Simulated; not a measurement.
# Dielectric response of LiBr (001) films, part 4 of 5

Wanted: ε of rocksalt LiBr (001) by finite fields on slabs, and the band edges against the vacuum where run.

Plane-wave DFT, PBE, built-in PAW (set soft_1); PAW set soft_1 (the session's first sound run).

So far, gap on the k-mesh (eV): step 2 (relaxation, 6 atoms, units 3) 4.82; step 12 (single point, 10 atoms, units 5, field 0.05 V/Å) 4.78; step 13 (atoms held, 10 atoms, units 5, field -0.05 V/Å) 4.78; step 15 (relaxing in the field, 10 atoms, units 5, field 0.05 V/Å) 4.87; step 16 (field on, atoms free, 10 atoms, units 5, field -0.05 V/Å) 4.87.

## (18) Relaxation, 16 atoms, units 8

This step: plane-wave DFT, PBE, built-in PAW (set soft_1); PAW set soft_1.

System of this step: LiBr (001), 8 units. The cell holds 16 atoms: 8 Li and 8 Br. Its edges and angles: a = 3.889 Å, b = 3.889 Å, c = 37.250 Å, α = 90.0°, β = 90.0°, γ = 90.0°. It derives from LiBr (rocksalt LiBr). Vacuum lies along c.

The next thickness, treated alike, so that differences show the interior and the faces cancel.

Contents of input.yaml:

```yaml
crystal:
  lattice:
    - [3.8890873, 0.0, 0.0]
    - [0.0, 3.8890873, 0.0]
    - [0.0, 0.0, 37.25]
  atoms:
    - { symbol: Li, position: [0.5, 0.5, 0.2416107383] }
    - { symbol: Br, position: [0.0, 0.0, 0.2416107383] }
    - { symbol: Li, position: [0.0, 0.0, 0.3154362416] }
    - { symbol: Br, position: [0.5, 0.5, 0.3154362416] }
    - { symbol: Li, position: [0.5, 0.5, 0.389261745] }
    - { symbol: Br, position: [0.0, 0.0, 0.389261745] }
    - { symbol: Li, position: [0.0, 0.0, 0.4630872483] }
    - { symbol: Br, position: [0.5, 0.5, 0.4630872483] }
    - { symbol: Li, position: [0.5, 0.5, 0.5369127517] }
    - { symbol: Br, position: [0.0, 0.0, 0.5369127517] }
    - { symbol: Li, position: [0.0, 0.0, 0.610738255] }
    - { symbol: Br, position: [0.5, 0.5, 0.610738255] }
    - { symbol: Li, position: [0.5, 0.5, 0.6845637584] }
    - { symbol: Br, position: [0.0, 0.0, 0.6845637584] }
    - { symbol: Li, position: [0.0, 0.0, 0.7583892617] }
    - { symbol: Br, position: [0.5, 0.5, 0.7583892617] }
kpoints:
  mp_grid: { grid: [8, 8, 1] }
hamiltonian:
  xc: pbe
  pseudopotentials: { kind: paw, paw: { folder: soft_1 } }
scf:
  occupations: { method: fixed }
  convergence: { dr2_threshold: 1.0e-09 }
efield:
  axis: 3
  dipole_correction: true
  ramp_position: 0.97
  ramp_width: 0.06
relax:
  f_tol: 0.003
  max_steps: 100
output:
  write_potential: true
  write_density: true
  volumetric_format: npy
```

On the command line:

```bash
$ dft run input.yaml --threads 4 --pin off --max-ram 8192MiB --backend cpu --events-out ev --progress --plain --runs-dir out
```

Numbers of over 12 decimals in the logs are rounded to 6 here.

Output:

```text
[...]
Crystal: 16 atoms, lattice volume = 563.406 Å³
Basis set: ecut = 420 eV, 11117 PW (Γ), exchange–correlation on 54×54×500 points (8 copies of the dense FFT grid, shifted against one another)
Bands: 56, of which v1, the nominal top of the filled ones, is band 40 counted from 1 (39 counted from 0)
Symmetry: 8 space group operations
k-points: 15 of 64
[...]
- { symbol: Li, position: [0.5, 0.5, 0.537532] }
    - { symbol: Br, position: [0, 0.0, 0.536959] }
    - { symbol: Li, position: [0, 0.0, 0.610197] }
    - { symbol: Br, position: [0.5, 0.5, 0.611325] }
    - { symbol: Li, position: [0.5, 0.5, 0.688112] }
    - { symbol: Br, position: [0, 0.0, 0.684966] }
    - { symbol: Li, position: [0, 0.0, 0.754626] }
    - { symbol: Br, position: [0.5, 0.5, 0.761216] }
[key lines of the parts left out:]
SCF converged after 6 iterations
Free energy (F): -23927.612198 eV
Fermi energy:    -1.502394 eV
Dipole field:    D = -0.000000 V/Å  (p = -0.000002 e·Å, saw-weighted, corrected)
Work function:   Φ+ = 6.6186 eV   Φ− = 6.6186 eV
```

Wall time 68 s (4 threads of Arm Neoverse V1, shared host); peak memory 1.1 GiB.

Step by step:

| step | energy less that of the first step (eV) | largest force component (eV/Å) |
| --- | --- | --- |
| 1 | 0.0000 | 0.2869 |
| 2 | -0.0310 | 0.2682 |
| 3 | -0.0717 | 0.0343 |
| 4 | -0.0738 | 0.0092 |
| 5 | -0.0738 | 0.0009 |
| 6 | -0.0738 | 0.0007 |

Forces are held to the 8 operations that the run works with; a distortion that breaks them can't arise in this run.

The atoms that moved most (Å):

| atom | dx | dy | dz | length |
| --- | --- | --- | --- | --- |
| Li15 | 0.000 | 0.000 | -0.140 | 0.140 |
| Li1 | 0.000 | 0.000 | 0.140 | 0.140 |
| Li3 | 0.000 | 0.000 | -0.132 | 0.132 |
| Li13 | 0.000 | 0.000 | 0.132 | 0.132 |
| Br16 | 0.000 | 0.000 | 0.105 | 0.105 |
| Br2 | 0.000 | 0.000 | -0.105 | 0.105 |
| Li7 | 0.000 | 0.000 | -0.023 | 0.023 |
| Li9 | 0.000 | 0.000 | 0.023 | 0.023 |

The relaxed structure:

```cif
data_structure
_symmetry_space_group_name_H-M 'P 1'
_symmetry_Int_Tables_number 1
_cell_length_a 3.8891
_cell_length_b 3.8891
_cell_length_c 37.2500
_cell_angle_alpha 90.000
_cell_angle_beta 90.000
_cell_angle_gamma 90.000
_cell_volume 563.41
loop_
_atom_site_label
_atom_site_type_symbol
_atom_site_fract_x
_atom_site_fract_y
_atom_site_fract_z
_atom_site_occupancy
Li1 Li 0.50000 0.50000 0.24537 1
Br2 Br 0.00000 0.00000 0.23878 1
Li3 Li 0.00000 0.00000 0.31189 1
Br4 Br 0.50000 0.50000 0.31503 1
Li5 Li 0.50000 0.50000 0.38980 1
Br6 Br 0.00000 0.00000 0.38867 1
Li7 Li 0.00000 0.00000 0.46247 1
Br8 Br 0.50000 0.50000 0.46304 1
Li9 Li 0.50000 0.50000 0.53753 1
Br10 Br 0.00000 0.00000 0.53696 1
Li11 Li 0.00000 0.00000 0.61020 1
Br12 Br 0.50000 0.50000 0.61133 1
Li13 Li 0.50000 0.50000 0.68811 1
Br14 Br 0.00000 0.00000 0.68497 1
Li15 Li 0.00000 0.00000 0.75463 1
Br16 Br 0.50000 0.50000 0.76122 1
```

Running mean over 2.75 Å of the planar mean; the ramp of the sawtooth is left out. Table of electron's electrostatic potential energy less the highest filled level by z:

z (Å), electron's electrostatic potential energy less the highest filled level (eV) and a bar from the least value:
```
        4       6.62 ##############################
        5       6.62 ##############################
        6       6.57 ##############################
        7       5.62 ##########################
        8       1.18 #######
        9      -0.31 #
       10      -0.44 
       11      -0.51 
       12      -0.43 
       13      -0.20 #
       14      -0.33 #
       15      -0.37 #
       16      -0.38 #
       17      -0.39 
       18      -0.35 #
       19      -0.33 #
       20      -0.39 #
       21      -0.38 #
       22      -0.37 #
       23      -0.35 #
       24      -0.20 #
       25      -0.39 #
       26      -0.51 
       27      -0.50 
       28      -0.37 #
       29       0.41 ####
       30       4.73 ######################
       31       6.51 ##############################
       32       6.61 ##############################
       33       6.62 ##############################
```

The relaxation took 6 steps and lowered the energy by 0.074 eV; the largest force on the free atoms ends at 7.2e-4 eV/Å.

The gap is 4.88 eV, with the valence edge 6.62 eV and the conduction edge 1.74 eV under the upper vacuum level.

## (19) The series together

Times are for 4 threads of Arm Neoverse V1, shared host. The series side by side:

| no. | units | gap by band count (eV) | ionisation energy, upper face (eV) | electron affinity, upper face (eV) | time | memory (GiB) |
| --- | --- | --- | --- | --- | --- | --- |
| 1 | 3 | 4.823 | 6.605 | 1.781 | 12 s | 0.57 |
| 2 | 5 | 4.873 | 6.636 | 1.762 | 26 s | 0.74 |
| 3 | 8 | 4.878 | 6.619 | 1.740 | 68 s | 1.1 |

The valence density, planar mean (3) oscillates, so the rows of the table below give means over windows of 1 Å about each position, cut where the curve ends. Its maxima inside the range that stand out by 2 % of the span (Å: e/Å³): 9.1: 0.512, 11.8: 0.513, 14.4: 0.512. Its minima: 10.3: 0.0722, 13.2: 0.0722.

The runs together. Valence density, planar mean against z; means over each step:

| z (Å) | 3 (e/Å³) | 5 (e/Å³) | 8 (e/Å³) |
| --- | --- | --- | --- |
| 5 | 2.3e-5 | 2.4e-5 | 2.5e-5 |
| 6 | 4.4e-4 | 4.7e-4 | 4.9e-4 |
| 7 | 0.00859 | 0.00927 | 0.00985 |
| 8 | 0.128 | 0.133 | 0.138 |
| 9 | 0.400 | 0.397 | 0.398 |
| 10 | 0.134 | 0.133 | 0.128 |
| 11 | 0.204 | 0.220 | 0.229 |
| 12 | 0.377 | 0.362 | 0.353 |
| 13 | 0.100 | 0.102 | 0.101 |
| 14 | 0.317 | 0.297 | 0.296 |
| 15 | 0.274 | 0.297 | 0.297 |
| 16 | 0.0382 | 0.104 | 0.105 |
| 17 | 0.00195 | 0.359 | 0.378 |
| 18 | 9.9e-5 | 0.221 | 0.201 |
| 19 | 5.0e-6 | 0.133 | 0.137 |
| 20 | 0 | 0.396 | 0.404 |
| 21 | 0 | 0.133 | 0.139 |
| 22 | 0 | 0.00931 | 0.203 |
| 23 | 0 | 5.2e-4 | 0.403 |

## (20) Single point on the relaxed film, 16 atoms, units 8

The next thickness, treated alike, so that differences show the interior and the faces cancel.

Contents of input.yaml:

```yaml
crystal:
  lattice:
    - [3.8890873, 0.0, 0.0]
    - [0.0, 3.8890873, 0.0]
    - [0.0, 0.0, 37.25]
  atoms:
    - { symbol: Li, position: [0.5, 0.5, 0.2453743826] }
    - { symbol: Br, position: [0.0, 0.0, 0.2387841416] }
    - { symbol: Li, position: [0.0, 0.0, 0.311888014] }
    - { symbol: Br, position: [0.5, 0.5, 0.315034497] }
    - { symbol: Li, position: [0.5, 0.5, 0.3898027067] }
    - { symbol: Br, position: [0.0, 0.0, 0.3886747231] }
    - { symbol: Li, position: [0.0, 0.0, 0.4624679478] }
    - { symbol: Br, position: [0.5, 0.5, 0.4630412337] }
    - { symbol: Li, position: [0.5, 0.5, 0.5375320479] }
    - { symbol: Br, position: [0.0, 0.0, 0.5369587829] }
    - { symbol: Li, position: [0.0, 0.0, 0.6101972856] }
    - { symbol: Br, position: [0.5, 0.5, 0.6113252809] }
    - { symbol: Li, position: [0.5, 0.5, 0.6881119786] }
    - { symbol: Br, position: [0.0, 0.0, 0.6849655024] }
    - { symbol: Li, position: [0.0, 0.0, 0.754625613] }
    - { symbol: Br, position: [0.5, 0.5, 0.7612158621] }
kpoints:
  mp_grid: { grid: [8, 8, 1] }
hamiltonian:
  xc: pbe
  pseudopotentials: { kind: paw, paw: { folder: soft_1 } }
scf:
  occupations: { method: fixed }
  convergence: { dr2_threshold: 1.0e-09 }
efield:
  axis: 3
  dipole_correction: true
  ramp_position: 0.97
  ramp_width: 0.06
output:
  eigenvalues: true
  dos: { projected: true, e_range: [-7, 7] }
  write_potential: true
  write_density: true
  volumetric_format: npy
checkpoint:
  write: end8.run
  compress: false
  write_wavefunctions: false
```

Output:

```text
[...]
Crystal: 16 atoms, lattice volume = 563.406 Å³
Basis set: ecut = 420 eV, 11117 PW (Γ)
Bands: 56, of which v1, the nominal top of the filled ones, is band 40 counted from 1 (39 counted from 0)
Symmetry: 8 space group operations
k-points: 15 of 64
[...]
k-point 1: bands = [... 36 lower, -1.5946, -1.5908, -1.5518, -1.5064, 3.7124, 3.7512, 4.1121, 4.5653, ... 12 higher]
  k-point 2: bands = [... 36 lower, -1.6821, -1.6345, -1.5592, -1.5023, 4.2470, 4.2601, 4.5266, 4.5568, ... 12 higher]
  k-point 14: bands = [... 36 lower, -2.5354, -2.5354, -2.1055, -2.1054, 4.7982, 4.7983, 4.9603, 4.9605, ... 12 higher]
[key lines of the parts left out:]
SCF converged after 10 iterations
Free energy (F): -23927.612291 eV
Fermi energy:    -1.502256 eV
Dipole field:    D = -0.000000 V/Å  (p = -0.000000 e·Å, saw-weighted, corrected)
Work function:   Φ+ = 6.6183 eV   Φ− = 6.6183 eV
```

Wall time 22 s (4 threads); peak memory 1.2 GiB; 88 s of CPU time.

Running mean over 2.75 Å of the planar mean; the ramp of the sawtooth is left out. Table of electron's electrostatic potential energy less the highest filled level by z:

z (Å), electron's electrostatic potential energy less the highest filled level (eV) and a bar from the least value:
```
        4       6.62 ##############################
        5       6.62 ##############################
        6       6.57 ##############################
        7       5.62 ##########################
        8       1.18 #######
        9      -0.31 #
       10      -0.44 
       11      -0.51 
       12      -0.43 
       13      -0.20 #
       14      -0.33 #
       15      -0.37 #
       16      -0.38 #
       17      -0.39 
       18      -0.35 #
       19      -0.33 #
       20      -0.39 #
       21      -0.38 #
       22      -0.37 #
       23      -0.35 #
       24      -0.20 #
       25      -0.39 #
       26      -0.51 
       27      -0.50 
       28      -0.37 #
       29       0.41 ####
       30       4.73 ######################
       31       6.51 ##############################
       32       6.61 ##############################
       33       6.62 ##############################
```

The gap is 4.88 eV, with the valence edge 6.62 eV and the conduction edge 1.74 eV under the upper vacuum level.

## (21) Single point, 16 atoms, units 8, field 0.05 V/Å

Edit input.yaml of step 20 so:

```diff
@@ -29,3 +29,3 @@
   occupations: { method: fixed }
-  convergence: { dr2_threshold: 1.0e-09 }
+  convergence: { dr2_threshold: 1.0e-10 }
 efield:
@@ -35,5 +35,4 @@
   ramp_width: 0.06
+  amplitude: 0.05
 output:
-  eigenvalues: true
-  dos: { projected: true, e_range: [-7, 7] }
   write_potential: true
@@ -41,5 +40 @@
   volumetric_format: npy
-checkpoint:
-  write: end8.run
-  compress: false
-  write_wavefunctions: false
```

Output:

```text
[...]
Crystal: 16 atoms, lattice volume = 563.406 Å³
Basis set: ecut = 420 eV, 11117 PW (Γ)
Bands: 56, of which v1, the nominal top of the filled ones, is band 40 counted from 1 (39 counted from 0)
Symmetry: 8 space group operations
k-points: 15 of 64
[...]
k-point 0: bands = [... 36 lower, -1.6060, -1.5519, -1.4722, -1.4722, 3.2838, 3.5541, 3.9296, 4.5018, ... 12 higher]
  k-point 1: bands = [... 36 lower, -1.5874, -1.5858, -1.5165, -1.4584, 3.5804, 3.8652, 4.1123, 4.5640, ... 12 higher]
  k-point 2: bands = [... 36 lower, -1.6613, -1.6403, -1.5489, -1.4336, 4.0842, 4.4141, 4.4819, 4.5901, ... 12 higher]
  k-point 14: bands = [... 36 lower, -2.5897, -2.4749, -2.2479, -1.9631, 4.7040, 4.8207, 4.9540, 5.0140, ... 12 higher]
[key lines of the parts left out:]
SCF converged after 11 iterations
Free energy (F): -23927.613956 eV
Fermi energy:    -1.403304 eV
Dipole field:    D = 0.021393 V/Å  (p = 0.066609 e·Å, saw-weighted, corrected)
```

It took 23 s on 4 threads; peak memory 1.2 GiB.

The dipole is 0.0666 e·Å, and the gap on the mesh 4.687 eV.

## (22) Single point, 16 atoms, units 8, field -0.05 V/Å

Edit input.yaml of step 21 so:

```diff
@@ -35,3 +35,3 @@
   ramp_width: 0.06
-  amplitude: 0.05
+  amplitude: -0.05
 output:
```

Output:

```text
[...]
Crystal: 16 atoms, lattice volume = 563.406 Å³
Basis set: ecut = 420 eV, 11117 PW (Γ)
Bands: 56, of which v1, the nominal top of the filled ones, is band 40 counted from 1 (39 counted from 0)
Symmetry: 8 space group operations
k-points: 15 of 64
[...]
k-point 0: bands = [... 36 lower, -1.6060, -1.5519, -1.4722, -1.4722, 3.2838, 3.5542, 3.9296, 4.5018, ... 12 higher]
  k-point 1: bands = [... 36 lower, -1.5874, -1.5858, -1.5165, -1.4583, 3.5804, 3.8652, 4.1123, 4.5640, ... 12 higher]
  k-point 2: bands = [... 36 lower, -1.6613, -1.6403, -1.5489, -1.4336, 4.0842, 4.4141, 4.4819, 4.5901, ... 12 higher]
  k-point 14: bands = [... 36 lower, -2.5897, -2.4749, -2.2480, -1.9631, 4.7039, 4.8209, 4.9539, 5.0141, ... 12 higher]
[key lines of the parts left out:]
SCF converged after 11 iterations
Free energy (F): -23927.613956 eV
Fermi energy:    -1.403283 eV
Dipole field:    D = -0.021393 V/Å  (p = -0.066608 e·Å, saw-weighted, corrected)
```

Run time: 23 s. Hardware: 4 threads; peak memory 1.2 GiB.

The dipole is -0.0666 e·Å, and the gap on the mesh 4.687 eV.

## (23) Response with the atoms held, 16 atoms, units 8

This step: plane-wave DFT, PBE, built-in PAW (set soft_1); response to a field along the normal, atoms held; PAW set soft_1.

Local field over the applied field, running mean. From the potentials at -0.05 and 0.05 V/Å; running mean over 2.75 Å, taken twice. Table of local field over applied field by z:

z (Å), local field over applied field and a bar from the least value:
```
        5      0.983 ##############################
        6      0.909 ###########################
        7      0.737 ###################
        8      0.512 ##########
        9      0.348 ###
       10      0.290 
       11      0.290 
       12      0.295 
       13      0.295 
       14      0.293 
       15      0.292 
       16      0.292 
       17      0.292 
       18      0.293 
       19      0.293 
       20      0.293 
       21      0.292 
       22      0.292 
       23      0.293 
       24      0.294 
       25      0.295 
       26      0.292 
       27      0.288 
       28      0.324 ##
       29      0.461 #######
       30      0.681 #################
       31      0.876 #########################
       32      0.973 ##############################
```

The induced dipole is that of a conductor 15.94 Å thick.

## (24) Field on, atoms free, 16 atoms, units 8, field 0.05 V/Å

This step: plane-wave DFT, PBE, built-in PAW (set soft_1); PAW set soft_1.

The same pair of relaxations in the field for this thickness.

Edit input.yaml of step 22 so:

```diff
@@ -35,3 +35,6 @@
   ramp_width: 0.06
-  amplitude: -0.05
+  amplitude: 0.05
+relax:
+  f_tol: 0.0006
+  max_steps: 70
 output:
```

Output:

```text
[...]
Crystal: 16 atoms, lattice volume = 563.406 Å³
Basis set: ecut = 420 eV, 11117 PW (Γ), exchange–correlation on 54×54×500 points (8 copies of the dense FFT grid, shifted against one another)
Bands: 56, of which v1, the nominal top of the filled ones, is band 40 counted from 1 (39 counted from 0)
Symmetry: 8 space group operations
k-points: 15 of 64
[...]
- { symbol: Br, position: [0.5, 0.5, 0.462934] }
    - { symbol: Li, position: [0.5, 0.5, 0.537646] }
    - { symbol: Br, position: [0, 0.0, 0.536871] }
    - { symbol: Li, position: [0, 0.0, 0.610321] }
    - { symbol: Br, position: [0.5, 0.5, 0.611233] }
    - { symbol: Li, position: [0.5, 0.5, 0.688280] }
    - { symbol: Br, position: [0, 0.0, 0.684935] }
    - { symbol: Li, position: [0, 0.0, 0.754749] }
    - { symbol: Br, position: [0.5, 0.5, 0.761142] }
[key lines of the parts left out:]
SCF converged after 4 iterations
Free energy (F): -23927.614396 eV
Fermi energy:    -1.499302 eV
Dipole field:    D = 0.028219 V/Å  (p = 0.087861 e·Å, saw-weighted, corrected)
```

Elapsed: 62 s, on 4 threads; peak memory 1.1 GiB.

The relaxation took 6 steps and lowered the energy by 5.3e-4 eV; the largest force on the free atoms ends at 1.7e-4 eV/Å.

The dipole is 0.0879 e·Å, and the gap on the mesh 4.862 eV.

## (25) Relaxing in the field, 16 atoms, units 8, field -0.05 V/Å

The opposite sign, again from the field-free geometry; the difference of the two cancels what relaxes without a field.

Edit input.yaml of step 24 so:

```diff
@@ -35,3 +35,3 @@
   ramp_width: 0.06
-  amplitude: 0.05
+  amplitude: -0.05
 relax:
```

Output:

```text
[...]
Crystal: 16 atoms, lattice volume = 563.406 Å³
Basis set: ecut = 420 eV, 11117 PW (Γ), exchange–correlation on 54×54×500 points (8 copies of the dense FFT grid, shifted against one another)
Bands: 56, of which v1, the nominal top of the filled ones, is band 40 counted from 1 (39 counted from 0)
Symmetry: 8 space group operations
k-points: 15 of 64
[...]
- { symbol: Br, position: [0.5, 0.5, 0.463130] }
    - { symbol: Li, position: [0.5, 0.5, 0.537436] }
    - { symbol: Br, position: [0, 0.0, 0.537065] }
    - { symbol: Li, position: [0, 0.0, 0.610120] }
    - { symbol: Br, position: [0.5, 0.5, 0.611447] }
    - { symbol: Li, position: [0.5, 0.5, 0.688008] }
    - { symbol: Br, position: [0, 0.0, 0.685076] }
    - { symbol: Li, position: [0, 0.0, 0.754610] }
    - { symbol: Br, position: [0.5, 0.5, 0.761391] }
[key lines of the parts left out:]
SCF converged after 5 iterations
Free energy (F): -23927.614396 eV
Fermi energy:    -1.499319 eV
Dipole field:    D = -0.028216 V/Å  (p = -0.087852 e·Å, saw-weighted, corrected)
```

The job ended after 53 s (4 threads; peak memory 1.1 GiB).

The relaxation took 5 steps and lowered the energy by 5.3e-4 eV; the largest force on the free atoms ends at 1.7e-4 eV/Å.

The dipole is -0.0879 e·Å, and the gap on the mesh 4.862 eV.

## (26) Response with the atoms relaxed, 16 atoms, units 8

This step: plane-wave DFT, PBE, built-in PAW (set soft_1); response to a field along the normal, atoms relaxed; PAW set soft_1.

Local field over the applied field, running mean. From the potentials at -0.05 and 0.05 V/Å; running mean over 2.75 Å, taken twice. Local field over applied field against z:

z (Å), local field over applied field and a bar from the least value:
```
        5      0.970 ##############################
        6      0.785 #########################
        7      0.663 #####################
        8      0.443 ###############
        9      0.341 ############
       10      0.065 ####
       11     -0.024 #
       12     -0.022 #
       13      0.067 ####
       14      0.114 #####
       15      0.074 ####
       16      0.046 ###
       17      0.036 ###
       18      0.058 ####
       19      0.059 ####
       20      0.042 ###
       21      0.045 ###
       22      0.059 ####
       23      0.121 #####
       24      0.071 ####
       25      0.023 ###
       26     -0.066 
       27      0.045 ###
       28      0.245 #########
       29      0.425 ##############
       30      0.610 ####################
       31      0.756 ########################
       32      0.945 #############################
```

The induced dipole is that of a conductor 21.02 Å thick.

## (27) Electronic ε from the series

This step: plane-wave DFT, PBE, built-in PAW (set soft_1); permittivity from the thickness series, atoms held; PAW set soft_1.

Each added layer adds t(1 − 1/ε) to the dipole term, so the slope against thickness gives ε without a choice of where the film ends.

This step gave:

```
slope                : 0.7053
intercept of the fit : 2.209 Å
ε of the interior    : 3.394
```

The equivalent conductor thickness by distance between the outer atoms:

| distance between the outer atoms (Å) | equivalent conductor thickness (Å) |
| --- | --- |
| 5.62 | 6.18 |
| 11.17 | 10.1 |
| 19.46 | 15.9 |

By hand, from the thinnest and the thickest film: slope = (15.938 − 6.179) / (19.461 − 5.622) = 0.705, so ε = 1/(1 − 0.705) = 3.39.

[end of part 4 of 5]

[Logs are printed without paths, hosts, clocks, repeated set-up lines and the standing remarks that a program may print on its own settings, such as how far it seeks lower states.]

[Hosts, paths, dates, database ids (printed as entryN), source tags and the programs' standing remarks are cut or masked in the printed files.]

[Maps of the electrostatic potential energy from the program leave out the sawtooth potential of an applied field or a dipole correction, so their vacuum need not be flat; planar profiles and work functions include it.]
